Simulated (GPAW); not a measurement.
# Co2 Ru4 Co2 0001: which magnetic order is lowest

Does Co2 Ru4 Co2 0001 prefer parallel or opposed moments, or none?

Method: PBE; plane waves with GPAW's PAW setups, scalar-relativistic, in GPAW 26.7.0.

## 1. The starting structure

The cell holds 8 atoms: 4 Co and 4 Ru. Cell: a = 2.706 Å, b = 2.706 Å, c = 25.830 Å, α = 90.0°, β = 90.0°, γ = 120.0°. ideal sites on the substrate's mesh, layer spacings from atomic volumes, unrelaxed, 12 A of vacuum. Vacuum lies along c.

## 2. Start 1: ferro ++++

Parallel moments need no larger cell; this start tests for a ferromagnetic state only.

order1.py

```python
import json
import numpy as np
from ase import Atoms
from ase.parallel import paropen, parprint
from gpaw import GPAW

atoms = Atoms(['Co', 'Co', 'Ru', 'Ru', 'Ru', 'Ru', 'Co', 'Co'],
    cell=[[2.706, 0.0, 0.0],
         [-1.353, 2.343465, 0.0],
         [0.0, 0.0, 25.8297]],
    scaled_positions=[[0.0, 0.0, 0.232291],
         [0.333333, 0.666667, 0.300057],
         [0.0, 0.0, 0.375456],
         [0.333333, 0.666667, 0.458485],
         [0.0, 0.0, 0.541515],
         [0.333333, 0.666667, 0.624544],
         [0.0, 0.0, 0.699943],
         [0.333333, 0.666667, 0.767709]],
    pbc=True,
    magmoms=[1.8, 1.8, 0.0, 0.0, 0.0, 0.0, 1.8, 1.8])
atoms.calc = GPAW(mode={'name': 'pw', 'ecut': 450},
    xc='PBE',
    kpts={'size': (20, 20, 1), 'gamma': True},
    occupations={'name': 'fermi-dirac', 'width': 0.05},
    convergence={'density': 1e-05, 'energy': 1e-05},
    maxiter=250,
    mixer={'name': 'pulay', 'beta': 0.03, 'nmaxold': 8, 'weight': 100},
    symmetry={'tolerance': 1e-4},
    txt='order1.txt')
e = atoms.get_potential_energy(force_consistent=True)
res = {'free_energy': e, 'energy_sigma0': atoms.get_potential_energy(), 'fermi_energy': atoms.calc.get_fermi_level()}
res['moments'] = atoms.get_magnetic_moments().tolist()
res['total'] = atoms.get_magnetic_moment()
parprint('site moments (muB):', np.round(res['moments'], 3))
parprint(f"total moment: {res['total']:.3f} muB")
parprint(f'free energy: {e:.6f} eV')
atoms.calc.write('order1.gpw')
with paropen('results.json', 'w') as f:
    json.dump(res, f)
```

Run with:

```console
$ OMP_NUM_THREADS=1 mpirun -n 4 gpaw python order1.py > order1.log
```

Numbers of over 12 decimals in the logs are rounded to 6 here.

The log of the run:

```text
site moments (muB): [ 1.851  1.484 -0.029 -0.021 -0.021 -0.029  1.484  1.851]
total moment: 6.432 muB
free energy: -67.552954 eV

--- order1.txt ---
Input parameters:
  mode=PW(ecut=450),
  convergence={'density': 1e-05, 'energy': 1e-05},
  kpts=MonkhorstPack(size=(20, 20, 1), gamma=True),
  maxiter=250,
  mixer=Pulay(name='pulay', nmaxold=8, beta=0.03, weight=100, sigma=0.015, g_ss=None),
  occupations=Occupations(name='fermi-dirac', width=0.05),
  symmetry=Symmetry(tolerance=0.0001),
  xc=XC(name='PBE')

Diagonalizing LCAO Hamiltonian
Converting LCAO to pw mode

        Co

       Co
        Ru

       Ru
        Ru

       Ru
        Co

       Co

Atoms  # Å, Bohr magnetons
|   | symbol |         x |        y |         z |    initial magnetic moments |
|---|--------|-----------|----------|-----------|-----------------------------|
| 0 |     Co |  0.000000 | 0.000000 |  6.000007 | ( 0.0000,  0.0000,  1.8000) |
| 1 |     Co | -0.000001 | 1.562311 |  7.750382 | ( 0.0000,  0.0000,  1.8000) |
| 2 |     Ru |  0.000000 | 0.000000 |  9.697916 | ( 0.0000,  0.0000,  0.0000) |
| 3 |     Ru | -0.000001 | 1.562311 | 11.842530 | ( 0.0000,  0.0000,  0.0000) |
| 4 |     Ru |  0.000000 | 0.000000 | 13.987170 | ( 0.0000,  0.0000,  0.0000) |
| 5 |     Ru | -0.000001 | 1.562311 | 16.131784 | ( 0.0000,  0.0000,  0.0000) |
| 6 |     Co |  0.000000 | 0.000000 | 18.079318 | ( 0.0000,  0.0000,  1.8000) |
| 7 |     Co | -0.000001 | 1.562311 | 19.829693 | ( 0.0000,  0.0000,  1.8000) |

Unit cell  # Å
| periodic |         x |        y |         z |   lengths |     angles |
|----------|-----------|----------|-----------|-----------|------------|
|      yes |  2.706000 | 0.000000 |  0.000000 |  2.706000 |  90.000000 |
|      yes | -1.353000 | 2.343465 |  0.000000 |  2.706000 |  90.000000 |
|      yes |  0.000000 | 0.000000 | 25.829700 | 25.829700 | 119.999997 |

Number of symmetries: 6

BZ-sampling:
  Number of BZ points: 400
  Number of IBZ points: 44

  Monkhorst-Pack size: [20, 20, 1]
  Monkhorst-Pack shift: [0.025, 0.025, 0.0]

K-points  # in reciprocal-cell coordinates
|     |                                coordinates |     weight |
|-----|--------------------------------------------|------------|
|   0 | ( -0.00000000,  -0.00000000,   0.00000000) | 0.00250000 |
|   1 | (  0.05000000,  -0.00000000,   0.00000000) | 0.01500000 |
|   2 | (  0.10000000,  -0.05000000,   0.00000000) | 0.01500000 |
|   3 | (  0.10000000,  -0.00000000,   0.00000000) | 0.01500000 |
|   4 | (  0.15000000,  -0.05000000,   0.00000000) | 0.03000000 |
|   5 | (  0.15000000,  -0.00000000,   0.00000000) | 0.01500000 |
|   6 | (  0.20000000,  -0.10000000,   0.00000000) | 0.01500000 |
|   7 | (  0.20000000,  -0.05000000,   0.00000000) | 0.03000000 |
|   8 | (  0.20000000,  -0.00000000,   0.00000000) | 0.01500000 |
|   9 | (  0.25000000,  -0.10000000,   0.00000000) | 0.03000000 |
| ... |                                            |            |
|  43 | (  0.50000000,   0.50000000,   0.00000000) | 0.00750000 |

Plane wave coefficients: 3593
Cutoff: 450.000000 eV

Spin-components: 2 (collinear spins)
Bands:           69
Projectors:      48
Spin-degeneracy: 1
Datatype:        complex128

Parallelization:
  kpt:    4
  domain: 1
  band:   1

Density:
  Valence electrons: 100.0
  Components: 2
  Grid points: [ 14  14 128]
  Charge: 0.0  # |e|

Potential:
  Grid points: [ 14  14 128]

species:
  Co:
    name:    Cobalt
    Z:       27.0
    valence: 9
    core:    18
    charge:  0.0  # [|e|]
    compensation charges:
      type: gauss
      rc: 0.32  # [Å]
      lmax: 2
    cutoffs:
      filter: 1.87  # [Å]
      core: 2.55  # [Å]
    projectors
    | kind |    occ | energy [eV] | rcut [Å] |
    |------|--------|-------------|----------|
    |   4s |  2.000 |      -5.469 |    1.005 |
    |   4p |  0.000 |      -1.277 |    1.058 |
    |   3d |  7.000 |      -8.205 |    1.005 |
    |    s |        |      21.742 |    1.005 |
    |    p |        |      25.934 |    1.058 |
    |    d |        |      19.007 |    1.005 |

    Using partial waves for Co as LCAO basis

  Ru:
    name:    Ruthenium
    Z:       44.0
    valence: 16
    core:    28
    charge:  0.0  # [|e|]
    compensation charges:
      type: gauss
      rc: 0.39  # [Å]
      lmax: 2
    cutoffs:
      filter: 2.16  # [Å]
      core: 1.30  # [Å]
    projectors
    | kind |    occ | energy [eV] | rcut [Å] |
    |------|--------|-------------|----------|
    |   4s |  2.000 |     -76.316 |    1.281 |
    |   5s |  1.000 |      -4.236 |    1.281 |
    |   4p |  6.000 |     -46.423 |    1.286 |
    |   5p |  0.000 |      -0.913 |    1.286 |
    |   4d |  7.000 |      -5.203 |    1.254 |
    |    d |        |      22.008 |    1.254 |

    Using partial waves for Ru as LCAO basis

Reference energy: -644591.339554  # eV

eigensolver:
  PPCG
  Converge bands: occupied
  niter=2

density mixing:
  Pulay-Mixer
  Linear mixing parameters: 0.03
  Old densities: 8
  Fourier metric: weight=100, sigma=0.015

occupation numbers:
  Fermi-Dirac:
    width: 0.0500  # eV

poisson solver:
  ecut: 3600.000000  # eV

xc functional:
  name: PBE with 2 nearest neighbor stencil

convergence criteria:
- Maximum integral of absolute [dens]ity change: 1e-05 electrons / valence electron
- Maximum [total energy] change in last 3 cyles: 1e-05 eV / valence electron
- Maximum integral of absolute [eigenst]ate change: 4e-08 eV^2 / valence electron
maximum number of iterations: 250

SCF iterations
|iter     |      energy | eigst |  dens |  magmom |
|---------|-------------|-------|-------|---------|
|iter:   1|       0s |  -81.389201 | +0.29 |       |  +7.2107|
|iter:   2|       7s | -123.832920 | -0.22 | -0.64 |  +7.0283|
|iter:   3|      14s |  -71.468717 | -0.82 | -0.51 |  +6.9903|
|iter:   4|      21s |  -70.712711 | -2.20 | -1.02 |  +6.9608|
|iter:   5|      29s |  -69.519121 | -2.00 | -1.05 |  +6.8727|
|iter:   6|      36s |  -69.413076 | -2.55 | -1.14 |  +6.8406|
|iter:   7|      43s |  -67.969782 | -1.45 | -1.11 |  +6.6575|
|iter:   8|      50s |  -67.641516 | -2.08 | -1.36 |  +6.5936|
|iter:   9|      57s |  -67.618881 | -3.17 | -1.46 |  +6.5873|
|iter:  10|      64s |  -67.446658 | -2.11 | -1.48 |  +6.5015|
[... 32 iterations left out ...]
|iter:  43|     278s |  -67.523389c| -7.63c| -4.31 |  +6.4314|
|iter:  44|     282s |  -67.523390c| -8.25c| -4.55 |  +6.4316|
|iter:  45|     285s |  -67.523390c| -8.58c| -4.59 |  +6.4318|
|iter:  46|     288s |  -67.523390c| -8.18c| -4.63 |  +6.4319|
|iter:  47|     292s |  -67.523390c| -8.77c| -4.66 |  +6.4321|
|iter:  48|     295s |  -67.523390c| -8.92c| -4.74 |  +6.4321|
|iter:  49|     299s |  -67.523390c| -9.12c| -4.79 |  +6.4322|
|iter:  50|     302s |  -67.523390c| -9.01c| -4.87 |  +6.4322|
|iter:  51|     306s |  -67.523390c| -9.01c| -4.98 |  +6.4323|
|iter:  52|     309s |  -67.523390c| -9.21c| -5.11c|  +6.4324|

Converged in 52 steps
Energy contributions relative to reference atoms: (reference = -644591.339554)

Energy contributions:
  Kinetic:          22.852543
  Coulomb:         -31.995044
  Zero:              0.229005
  External:          0.000000
  Xc:              -58.580331
  Entropy:          -0.059128
  Spinorbit:         0.000000
  ----------------------------
  Free energy:     -67.552954
  Extrapolated:    -67.523390

dipole moment: (-27.262322, -22.980663, -0.000053)  # |e|*Ang

Total magnetic moment: (0.000000, 0.000000, 6.432407)

Local magnetic moments
|        x |        y |         z |
|----------|----------|-----------|
| 0.000000 | 0.000000 |  1.851455 |  # Co   0
| 0.000000 | 0.000000 |  1.483775 |  # Co   1
| 0.000000 | 0.000000 | -0.029309 |  # Ru   2
| 0.000000 | 0.000000 | -0.020737 |  # Ru   3
| 0.000000 | 0.000000 | -0.020734 |  # Ru   4
| 0.000000 | 0.000000 | -0.029314 |  # Ru   5
| 0.000000 | 0.000000 |  1.483774 |  # Co   6
| 0.000000 | 0.000000 |  1.851454 |  # Co   7

Fermi level: 5.566
Eigenvalues  # (at kpt = [-0.000, -0.000, 0.000])
| band index |      eig [eV] | occ [0-1] |      eig [eV] | occ [0-1] |
|------------|---------------|-----------|---------------|-----------|
|          0 |       -67.538 |     1.000 |       -67.553 |     1.000 |
|        ... |               |           |               |           |
|         46 |         3.761 |     1.000 |         5.263 |     0.998 |
|         47 |         3.857 |     1.000 |         5.263 |     0.998 |
|         48 |         3.857 |     1.000 |         5.297 |     0.995 |
|         49 |         3.944 |     1.000 |         5.302 |     0.995 |
|         50 |         4.534 |     1.000 |         5.478 |     0.853 |
|         51 |         4.534 |     1.000 |         5.637 |     0.194 |
|         52 |         4.683 |     1.000 |         5.637 |     0.194 |
|         53 |         4.683 |     1.000 |         6.069 |     0.000 |
|         54 |         5.029 |     1.000 |         6.069 |     0.000 |
|         55 |         5.029 |     1.000 |         6.359 |     0.000 |
|         56 |         5.195 |     0.999 |         6.359 |     0.000 |
|         57 |         5.784 |     0.013 |         6.446 |     0.000 |
|         58 |         5.784 |     0.013 |         6.446 |     0.000 |
|         59 |         6.412 |     0.000 |         6.615 |     0.000 |
|         60 |         6.412 |     0.000 |         6.616 |     0.000 |
|         61 |         6.549 |     0.000 |         6.652 |     0.000 |
|        ... |               |           |               |           |
|         68 |        14.412 |     0.000 |        14.599 |     0.000 |

No gap
No difference between direct/indirect transitions
```

Run time: 5.4 min. Hardware: 4 MPI ranks of Arm Neoverse V2, shared host; peak memory 1.3 GiB; 22 min of CPU time.

Spin moment in the augmentation sphere by atom:

```tsv
atom	spin moment in the augmentation sphere (μB)
Co1	1.85
Co2	1.48
Ru3	-0.03
Ru4	-0.02
Ru5	-0.02
Ru6	-0.03
Co7	1.48
Co8	1.85
```

Read from the output:

| Item | Value |
| --- | --- |
| magnetization | 6.432 μB |
| final state | ferromagnetic |

After 52 cycles the largest moment stands at 1.85 μB.

(Continued in part 2 of 2.)

[Logs and program files are shortened in this print: banners, set-up blocks, solver, clock and traceback lines can be left out without a mark of their own.]

[Logs are printed without paths, hosts, clocks, repeated set-up lines and the standing remarks that a program may print on its own settings, such as how far it seeks lower states.]

[Hosts, paths, dates, database ids (printed as entryN), source tags and the programs' standing remarks are cut or masked in the printed files.]

[Where a cell is said to come from a database of computed structures, the database is the Materials Project.]
